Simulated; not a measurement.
## Lattice dynamics of VSe2 monolayer (1T)

Task: relax VSe2 monolayer (1T), then find its harmonic phonons.

Method: DFT PBEsol, scalar-relativistic, plane waves, PAW.

Most raw output is cut from this account.

**1. Starting point**

The cell holds 3 atoms: 1 V and 2 Se. Cell: a = 3.300 Å, b = 3.300 Å, c = 20.000 Å, α = 90.0°, β = 90.0°, γ = 120.0°. Vacuum lies along c.

**2. Relaxation**

Harmonic phonons are second derivatives at a point where the forces vanish, and they are wanted at zero stress, so atoms and cell are relaxed first.

The program solves this slab on a cell height of its own, 29.9 Å, in place of the one typed.

File input.yaml:

```yaml
crystal:
  lattice:
    - [3.3, 0.0, 0.0]
    - [-1.65, 2.85788, 0.0]
    - [0.0, 0.0, 20.0]
  atoms:
    - { symbol: V, position: [0.0, 0.0, 0.5], spin: 0.61 }
    - { symbol: Se, position: [0.333333, 0.666667, 0.57659] }
    - { symbol: Se, position: [0.666667, 0.333333, 0.42341] }
  periodic: [true, true, false]
kpoints:
  mp_grid: { grid: [15, 15, 1] }
hamiltonian:
  xc: pbesol
scf:
  occupations: { method: gaussian, width: 0.1 }
output:
  forces: true
  stress: true
  eigenvalues: true
  populations: true
  write_density: true
  write_potential: true
  elf: true
  volumetric_format: npy
magnetization:
  spin_polarized: true
relax:
  adjacent_minimum: "off"
  f_tol: 0.005
  max_steps: 80
  cell: { stress_2d_tol: 0.02 }
```

The run is started by

```console
$ dft run input.yaml --threads 8 --pin off --max-ram 14336MiB --backend cpu --events-out ev --progress --plain --runs-dir out
```

The job ended after 23 s (8 threads of Arm Neoverse V2, shared host; peak memory 1.1 GiB).

Step by step:

```
step  energy less that of the first step (eV)  largest force component (eV/Å)  volume (Å³)
   1                                   0.0000                          0.4373       282.24
   2                                  -0.0160                          0.2288       274.75
   3                                  -0.0204                          0.0137       276.66
   4                                  -0.0205                          0.0022       276.48
   5                                  -0.0205                          0.0001       276.37
  6*                                  -0.0203                          0.0002       276.37
```

Relaxation steps marked * repeat the geometry before them on a plane-wave basis chosen anew for their cell, so energy and pressure can jump there.

Forces are held to the 12 operations that the run works with; a distortion that breaks them can't arise in this run.

```
cell as run  before  after  change
      a (Å)   3.300  3.265  -1.0 %
      b (Å)   3.300  3.265  -1.0 %
```

The atoms that moved most (Å, along periodic axes as changes of fractional coordinates times the final cell, across vacuum about the mean position):

```csv
atom,dx,dy,dz,length
Se3,0.000,0.000,-0.046,0.046
Se2,0.000,0.000,0.046,0.046
```

Final coordinates:

```xyz
3
Lattice="3.2655 0.0000 0.0000 -1.6327 2.8280 0.0000 0.0000 0.0000 29.9272" Properties=species:S:1:pos:R:3
V     0.0000    0.0000   10.0000
Se    0.0000    1.8853   11.5775
Se    1.6327    0.9427    8.4225
```

Numbers from this step:

| Property | Result |
| --- | --- |
| magnetization | 0.4207 μB |
| absolute magnetization | 0.5441 μB |
| site moments | 0.3924, -0.01967, -0.01967 μB |
| gap on the k-mesh | 0 eV |
| area per atom | 3.078 Å² |

Spin density in the ac plane at fractional y = 0.000, with atoms of V within 0.2 Å of it.

Ten even steps from '_' (0.00 e/Å³) to '@' (0.28 e/Å³), each cell a mean:
```
__________________________________
__________________________________
__________________________________
__________________________________
__________________________________
__________________________________
__________________________________
__________________________________
__________________________________
__________________________________
__________________________________
__________________________________
__________________________________
__________________________________
__________________________________
@@%%==::..________________..::==%%
**++::..____________________..::++
__________________________________
__________________________________
__________________________________
__________________________________
__________________________________
__________________________________
__________________________________
```
Columns run along a (3.3 Å), rows up along c (29.9 Å). Atoms in or near the plane, at fractional coordinates: V at (0.00, 0.33).

ELF in the ac plane at fractional y = 0.000, with atoms of V within 0.2 Å of it. It is the smooth field of the valence electrons, not physical close to the nuclei.

Ten even steps from '0' (0.00) to '9' (0.73), each cell a mean:
```
00000000000000000
00000000000000000
00000000000000000
00000000000000000
00000000000000000
00000000000000000
00000000000000000
00000000000000000
00000000000000000
00000000000000000
00000000000000000
00000000000000000
00000000000000000
00001345665431000
11246899999986421
77653345665433567
55544467777644455
11235799999975321
00001234444321000
00000000000000000
00000000000000000
00000000000000000
00000000000000000
00000000000000000
```
Columns run along a (3.3 Å), rows up along c (29.9 Å). Atoms in or near the plane, at fractional coordinates: V at (0.00, 0.33).

Valence density in the ac plane at fractional y = 0.000, with atoms of V within 0.2 Å of it. It is the smooth field of the valence electrons, not physical close to the nuclei.

Values in units of 1e0 e/Å³, 24 rows by 14 columns, each cell a mean:
```
0.0 0.0 0.0 0.0 0.0 0.0 0.0 0.0 0.0 0.0 0.0 0.0 0.0 0.0
0.0 0.0 0.0 0.0 0.0 0.0 0.0 0.0 0.0 0.0 0.0 0.0 0.0 0.0
0.0 0.0 0.0 0.0 0.0 0.0 0.0 0.0 0.0 0.0 0.0 0.0 0.0 0.0
0.0 0.0 0.0 0.0 0.0 0.0 0.0 0.0 0.0 0.0 0.0 0.0 0.0 0.0
0.0 0.0 0.0 0.0 0.0 0.0 0.0 0.0 0.0 0.0 0.0 0.0 0.0 0.0
0.0 0.0 0.0 0.0 0.0 0.0 0.0 0.0 0.0 0.0 0.0 0.0 0.0 0.0
0.0 0.0 0.0 0.0 0.0 0.0 0.0 0.0 0.0 0.0 0.0 0.0 0.0 0.0
0.0 0.0 0.0 0.0 0.0 0.0 0.0 0.0 0.0 0.0 0.0 0.0 0.0 0.0
0.0 0.0 0.0 0.0 0.0 0.0 0.0 0.0 0.0 0.0 0.0 0.0 0.0 0.0
0.0 0.0 0.0 0.0 0.0 0.0 0.0 0.0 0.0 0.0 0.0 0.0 0.0 0.0
0.0 0.0 0.0 0.0 0.0 0.0 0.0 0.0 0.0 0.0 0.0 0.0 0.0 0.0
0.0 0.0 0.0 0.0 0.0 0.0 0.0 0.0 0.0 0.0 0.0 0.0 0.0 0.0
0.0 0.0 0.0 0.0 0.0 0.0 0.0 0.0 0.0 0.0 0.0 0.0 0.0 0.0
0.0 0.0 0.0 0.0 0.0 0.1 0.1 0.1 0.1 0.1 0.0 0.0 0.0 0.0
0.1 0.1 0.2 0.2 0.3 0.4 0.5 0.5 0.4 0.4 0.3 0.2 0.2 0.1
7.3 5.6 2.9 1.0 0.4 0.3 0.3 0.3 0.3 0.3 0.5 1.2 3.3 6.0
4.1 3.2 1.7 0.7 0.4 0.3 0.3 0.3 0.3 0.3 0.4 0.8 1.9 3.4
0.1 0.1 0.1 0.2 0.2 0.3 0.4 0.4 0.4 0.3 0.2 0.2 0.1 0.1
0.0 0.0 0.0 0.0 0.0 0.0 0.0 0.0 0.0 0.0 0.0 0.0 0.0 0.0
0.0 0.0 0.0 0.0 0.0 0.0 0.0 0.0 0.0 0.0 0.0 0.0 0.0 0.0
0.0 0.0 0.0 0.0 0.0 0.0 0.0 0.0 0.0 0.0 0.0 0.0 0.0 0.0
0.0 0.0 0.0 0.0 0.0 0.0 0.0 0.0 0.0 0.0 0.0 0.0 0.0 0.0
0.0 0.0 0.0 0.0 0.0 0.0 0.0 0.0 0.0 0.0 0.0 0.0 0.0 0.0
0.0 0.0 0.0 0.0 0.0 0.0 0.0 0.0 0.0 0.0 0.0 0.0 0.0 0.0
```
Columns run along a (3.3 Å), rows up along c (29.9 Å). Atoms in or near the plane, at fractional coordinates: V at (0.00, 0.33).

**3. Tight relaxation**

Phonons need a cell at rest on their own settings, so the relaxation is repeated with tight tolerances on forces and stress, using the mesh and the filling of the phonon run that follows.

File input.yaml:

```yaml
crystal:
  lattice:
    - [3.2654888817, 0.0, 0.0]
    - [-1.6327444409, 2.8279963274, 0.0]
    - [0.0, 0.0, 29.9272]
  atoms:
    - { symbol: V, position: [0.0, 0.0, 0.3341441899], spin: 0.43 }
    - { symbol: Se, position: [0.3333333333, 0.6666666667, 0.386854646] }
    - { symbol: Se, position: [0.6666666667, 0.3333333333, 0.2814337338] }
  periodic: [true, true, false]
kpoints:
  mp_grid: { grid: [18, 18, 1] }
hamiltonian:
  xc: pbesol
scf:
  occupations: { method: gaussian, width: 0.15 }
output:
  forces: true
  stress: true
  eigenvalues: true
  populations: true
magnetization:
  spin_polarized: true
relax:
  adjacent_minimum: "off"
  f_tol: 0.001
  max_steps: 60
  cell: { stress_2d_tol: 0.002 }
```

Run time: 26 s. Hardware: 8 threads; peak memory 1.1 GiB; 3.2 min of CPU time.

Little changed from the start: no atom moved by 0.005 Å and no cell edge by 0.1 %.

This step gave:

| Item | Value |
| --- | --- |
| magnetization | 0.3786 μB |
| absolute magnetization | 0.4817 μB |
| site moments | 0.3487, -0.01614, -0.01614 μB |
| area per atom | 3.074 Å² |

The largest force component left is 0.0027 meV/Å, within the tolerances set.

**4. Modes at Γ**

The zone centre comes first: it holds the modes that light can see, as far as symmetry allows. No field response is asked, since the mesh shows no gap.

input.yaml, the sections that differ from step 3:

```yaml
crystal:
  lattice:
    - [3.2634690974, 0.0, 0.0]
    - [-1.6317345487, 2.8262471428, 0.0]
    - [0.0, 0.0, 29.9272]
  atoms:
    - { symbol: V, position: [0.0, 0.0, 0.3341441899], spin: 0.38 }
    - { symbol: Se, position: [0.3333333333, 0.6666666667, 0.3868875202] }
    - { symbol: Se, position: [0.6666666667, 0.3333333333, 0.2814008596] }
  periodic: [true, true, false]
output:
  eigenvalues: true
  populations: true
phonons:
  method: dfpt
# kpoints, hamiltonian, scf, magnetization: as in step 3
# relax: removed
```

Run time: 1.9 min. Hardware: 8 threads; peak memory 3.6 GiB; 15 min of CPU time.

This step gave:

| Property | Result |
| --- | --- |
| sum-rule residual before enforcement | 4.09e-5 eV/Å² |
| point group | -3m |
| highest optical mode at the zone centre (no LO-TO term) | 367.3 cm⁻¹ |
| lowest optical zone-centre mode | 144.6 cm⁻¹ |

Patterns of degenerate modes are one choice out of their space. The modes at Γ (shares of kinetic energy by element, %):

| mode | frequency (cm⁻¹) | symmetry | V % | Se % |
| --- | --- | --- | --- | --- |
| 1 | 0.0 | acoustic | 24 | 76 |
| 2 | 0.0 | acoustic | 24 | 76 |
| 3 | 0.0 | acoustic | 24 | 76 |
| 4 | 144.6 | Eg | 0 | 100 |
| 5 | 144.6 | Eg | 0 | 100 |
| 6 | 212.4 | Eu | 76 | 24 |
| 7 | 212.4 | Eu | 76 | 24 |
| 8 | 212.7 | A1g | 0 | 100 |
| 9 | 367.3 | A2u | 76 | 24 |

Displacements in mode 5 (144.6 cm⁻¹), the largest set to 1:
```
V1   0.00  0.00  0.00
Se2  1.00  0.00  0.00
Se3 -1.00  0.00  0.00
```

Displacements in mode 8 (212.7 cm⁻¹), the largest set to 1:
```
V1   0.00  0.00  0.00
Se2  0.00  0.00  1.00
Se3  0.00  0.00 -1.00
```

Before it was imposed, the acoustic sum rule was missed by 4.1e-5 eV/Å². Small misses are needed for a sound result but don't prove that mesh and cutoff are converged. The lowest optical mode is real, 145 cm⁻¹.

**5. The dispersion**

Stability and thermal properties need the whole zone. Linear response on a 4×4×1 q mesh gives force constants as far as a supercell of that size would.

input.yaml, as its differences from that of step 4:

```diff
@@ -11,3 +11,3 @@
 kpoints:
-  mp_grid: { grid: [18, 18, 1] }
+  mp_grid: { grid: [20, 20, 1] }
 hamiltonian:
@@ -23 +23,10 @@
   method: dfpt
+  qmesh: [4, 4, 1]
+  temperatures: { t_max: 1000, t_step: 50 }
+  qpath:
+    path:
+      - [0.0, 0.0, 0.0]
+      - [0.5, 0.0, 0.0]
+      - [0.33333333, 0.33333333, 0.0]
+      - [0.0, 0.0, 0.0]
+    npoints: 10
```

The job ended after 16 min (8 threads; peak memory 9.3 GiB; 2 h of CPU time).

This step gave:

* magnetization: 0.3739 μB
* absolute magnetization: 0.4770 μB
* site moments: 0.3450, -0.01617, -0.01617 μB
* sum-rule residual before enforcement: 1.70e-5 eV/Å²
* lowest frequency on the path: 0 cm⁻¹
* highest frequency on the path or at a solved wavevector: 367.2 cm⁻¹
* mean frequency: 169.8 cm⁻¹
* highest optical mode at the zone centre (no LO-TO term): 367.2 cm⁻¹
* lowest optical zone-centre mode: 144.3 cm⁻¹
* lowest mode on the q mesh (acoustic modes at Γ apart): 17 cm⁻¹
* zero-point energy per atom: 31.56 meV
* heat capacity at 300 K: 23.37 J/(mol atoms K)
* vibrational entropy at 300 K: 34.64 J/(mol atoms K)

Frequencies (cm⁻¹) solved at each irreducible wavevector; negative means imaginary. Frequencies by wavevector, by row:

| q in reciprocal lattice units | star | mode 1 | mode 2 | mode 3 | mode 4 | mode 5 | mode 6 | mode 7 | mode 8 | mode 9 |
| --- | --- | --- | --- | --- | --- | --- | --- | --- | --- | --- |
| 0 0 0 | 1 | 0 | 0 | 0 | 144.3 | 144.3 | 212.7 | 212.8 | 212.8 | 367.2 |
| 0 0.25 0 | 6 | 17 | 58 | 63.7 | 147.8 | 170 | 170.5 | 176.6 | 235.4 | 333.5 |
| 0 -0.5 0 | 3 | 119.3 | 124.2 | 136.4 | 157.8 | 171.5 | 187.2 | 205.7 | 250.8 | 304.8 |
| 0.25 0.25 0 | 6 | 91 | 110 | 120.3 | 173.4 | 175.1 | 195.5 | 219.5 | 263.4 | 283.4 |

Interpolated from a 4×4×1 q mesh. The phonon branches at the labelled points (cm⁻¹):

| point | branch 1 | branch 2 | branch 3 | branch 4 | branch 5 | branch 6 | branch 7 | branch 8 | branch 9 |
| --- | --- | --- | --- | --- | --- | --- | --- | --- | --- |
| Γ | 0 | 0 | 0 | 144 | 144 | 213 | 213 | 213 | 367 |
| halfway | 17 | 58 | 64 | 148 | 170 | 170 | 177 | 235 | 334 |
| M | 119 | 124 | 136 | 158 | 172 | 187 | 206 | 251 | 305 |
| halfway | 115 | 118 | 136 | 171 | 172 | 201 | 224 | 252 | 291 |
| K | 120 | 126 | 126 | 181 | 181 | 202 | 257 | 259 | 259 |
| halfway | 48 | 59 | 69 | 159 | 163 | 175 | 184 | 244 | 322 |
| Γ | 0 | 0 | 0 | 144 | 144 | 213 | 213 | 213 | 367 |

Tetrahedra on a 24×24×1 mesh, mean over bins of 5 cm-1. Interpolated from a 4×4×1 q mesh. The phonon density of states by wavenumber; read off at these points:

wavenumber (cm⁻¹), phonon density of states (1/cm⁻¹/cell) and a bar:
```
        2      0.003 
       12      0.009 #
       22      0.016 ###
       32      0.016 ###
       42      0.016 ###
       52      0.020 ####
       62      0.018 ###
       72      0.018 ###
       82      0.020 ####
       92      0.023 ####
      102      0.029 #####
      112      0.050 ##########
      118      0.062 ############
      122      0.034 ######
      132      0.029 ######
      142      0.005 #
      152      0.037 #######
      162      0.053 ##########
      168      0.148 ##############################
      172      0.085 #################
      182      0.040 ########
      188      0.045 #########
      198      0.053 ##########
      208      0.024 ####
      218      0.010 ##
      228      0.011 ##
      238      0.041 ########
      248      0.034 ######
      252      0.050 ##########
      258      0.024 ####
      268      0.005 #
      278      0.007 #
      288      0.010 ##
      298      0.016 ###
      308      0.019 ####
      318      0.010 ##
      328      0.009 #
      338      0.007 #
      348      0.007 #
      358      0.006 #
      368      0.002
```

The partial phonon density of states has structure finer than the step of the table below, so its rows give means over 10 cm⁻¹, whole bins alone (the curve runs from -10 to 388 cm⁻¹). Peaks (cm⁻¹: height): Se 115.2: 0.0389, 167.8: 0.101, 200.4: 0.0508, 235.4: 0.0236; V 50.1: 0.00992, 115.2: 0.0203, 167.8: 0.0251, 250.5: 0.0268, 303.1: 0.0202, 325.6: 0.00867.

Phonopy on the run's constants, 19x19x1 mesh, Gaussian sigma 2.8 cm-1. Interpolated from a 4×4×1 q mesh. Table of partial phonon density of states by wavenumber; means over each step; values in 1/cm⁻¹/cell:

```csv
wavenumber (cm⁻¹),Se,V
0,0.00197,0.00109
10,0.00361,0.00186
20,0.00798,0.00529
30,0.00977,0.00683
40,0.0110,0.00688
50,0.0120,0.00931
60,0.00943,0.00710
70,0.0101,0.00775
80,0.0119,0.00847
90,0.0122,0.00792
100,0.0176,0.0107
110,0.0265,0.0141
120,0.0302,0.0163
130,0.0158,0.00937
140,0.0114,0.00292
150,0.0357,0.00297
160,0.0492,0.00695
170,0.0866,0.0188
180,0.0497,0.00551
190,0.0417,0.00525
200,0.0433,0.00554
210,0.0149,0.00486
220,0.00603,0.00380
230,0.0118,0.00701
240,0.0195,0.0138
250,0.0172,0.0222
260,0.00715,0.0122
270,0.00195,0.00437
280,0.00202,0.00542
290,0.00295,0.00853
300,0.00489,0.0149
310,0.00409,0.0126
320,0.00236,0.00728
330,0.00199,0.00619
340,0.00180,0.00559
350,0.00163,0.00505
360,0.00139,0.00431
370,3.7e-4,0.00113
380,7.0e-7,4.0e-6
```

Harmonic thermodynamic functions per atom, from the density of states. Interpolated from a 4×4×1 q mesh. Thermodynamic functions, by row:

| T (K) | F_vib (meV/atom) | S (J/mol-atom/K) | C_V (J/mol-atom/K) |
| --- | --- | --- | --- |
| 0 | 31.56 | 0 | 0 |
| 100 | 26.3 | 12.32 | 15.52 |
| 200 | 6.3 | 25.47 | 21.67 |
| 300 | -25.11 | 34.64 | 23.37 |
| 400 | -64.7 | 41.46 | 24.02 |
| 500 | -110.6 | 46.86 | 24.34 |
| 600 | -161.5 | 51.32 | 24.52 |
| 700 | -216.7 | 55.1 | 24.63 |
| 800 | -275.6 | 58.4 | 24.7 |
| 900 | -337.6 | 61.31 | 24.75 |
| 1000 | -402.5 | 63.92 | 24.78 |

Symmetry leaves 4 wavevectors to solve. The lowest mode among them, the acoustic zeros apart, lies at q = (0, 0.25, 0) and is real, 17.0 cm⁻¹.

**6. Another isotope**

An isotope changes the mass and not the force constants, so no new electronic calculation is needed; the shifts show which modes move this element.

The same force constants with the mass of Se changed from 78.971 to 81.917 u (phonopy, no LO-TO term). Both lists are sorted by frequency; levels can cross, so a row need not hold one and the same mode. Modes under 3 cm⁻¹ are left out. Isotope shifts, by row:

```
          q  rank  natural mass (cm⁻¹)  changed mass (cm⁻¹)
      0 0 0     4                144.3                141.7
      0 0 0     5                144.3                141.7
      0 0 0     6                212.7                208.8
      0 0 0     7                212.8                211.9
      0 0 0     8                212.8                211.9
      0 0 0     9                367.2                365.6
   0 0.25 0     1                   17                16.88
   0 0.25 0     2                58.05                57.24
   0 0.25 0     3                63.72                63.06
   0 0.25 0     4                147.8                145.4
   0 0.25 0     5                  170                  167
   0 0.25 0     6                170.5                168.8
   0 0.25 0     7                176.6                173.5
   0 0.25 0     8                235.4                232.6
   0 0.25 0     9                333.5                332.1
   0 -0.5 0     1                119.3                117.7
   0 -0.5 0     2                124.2                122.4
   0 -0.5 0     3                136.4                134.9
   0 -0.5 0     4                157.8                154.9
   0 -0.5 0     5                171.5                170.9
   0 -0.5 0     6                187.2                183.8
   0 -0.5 0     7                205.7                  202
   0 -0.5 0     8                250.8                248.9
   0 -0.5 0     9                304.8                303.5
0.25 0.25 0     1                91.04                90.12
0.25 0.25 0     2                  110                108.7
0.25 0.25 0     3                120.3                118.9
0.25 0.25 0     4                173.4                170.4
0.25 0.25 0     5                175.1                  172
0.25 0.25 0     6                195.5                  192
0.25 0.25 0     7                219.5                  217
0.25 0.25 0     8                263.4                261.7
0.25 0.25 0     9                283.4                282.1
```

A mode of this element alone would shift by -1.81 %. The highest zone-centre frequency without the field goes from 367.2 to 365.6 cm⁻¹ (-0.4 %). The product of the frequency ratios over all optical modes at Γ is 0.934; the product rule, (m/m′)^(3k/2) (M′/M)^(3/2) with k = 2 such atoms and M the mass of the cell, gives 0.934.

**7. Outcome**

- space group after relaxation (within 0.01 Å): P-3m1
- area per atom: 3.07 Å²
- electronic character: no gap on this mesh
- highest optical mode at the zone centre (no LO-TO term): 367 cm⁻¹
- lowest optical zone-centre mode: 145 cm⁻¹
- lowest mode on the q mesh (acoustic modes at Γ apart): 17.0 cm⁻¹
- highest frequency on the path or at a solved wavevector: 367 cm⁻¹
- zero-point energy per atom: 31.6 meV
- heat capacity at 300 K: 23.4 J/(mol atoms K)
- vibrational entropy at 300 K: 34.6 J/(mol atoms K)
- imaginary modes on the 4×4×1 q mesh: none
- net magnetic moment of the cell as run: 0.379 μB

**Reading.** The structure is a minimum as far as tested: no mode is imaginary at the 4 irreducible wavevectors of the 4×4×1 mesh, and the softest away from the acoustic zeros lies at 17 cm⁻¹. The optical modes at Γ span 145 to 367 cm⁻¹. The highest mode in this list at Γ, 367.3 cm⁻¹, is mostly motion of V (76 % of the kinetic energy). The ferromagnetic order comes from parallel starting moments and need not be the ground state. With no gap, or one that is small against the smearing, the frequencies hang on the k mesh and the smearing, most of all near Kohn anomalies. In a sheet or slab the interpolated bending branch near Γ is rough, since the rotational sum rule isn't imposed. A phonon run warned that its eigensolver left some bands unconverged in a pass. The starting cell was built on a prototype and not taken from a measurement. These are harmonic frequencies at zero temperature: anharmonic shifts, linewidths and thermal expansion are left out.

[Logs are printed without paths, hosts, clocks, repeated set-up lines and the standing remarks that a program may print on its own settings, such as how far it seeks lower states.]

[Hosts, paths, dates, database ids (printed as entryN), source tags and the programs' standing remarks are cut or masked in the printed files.]
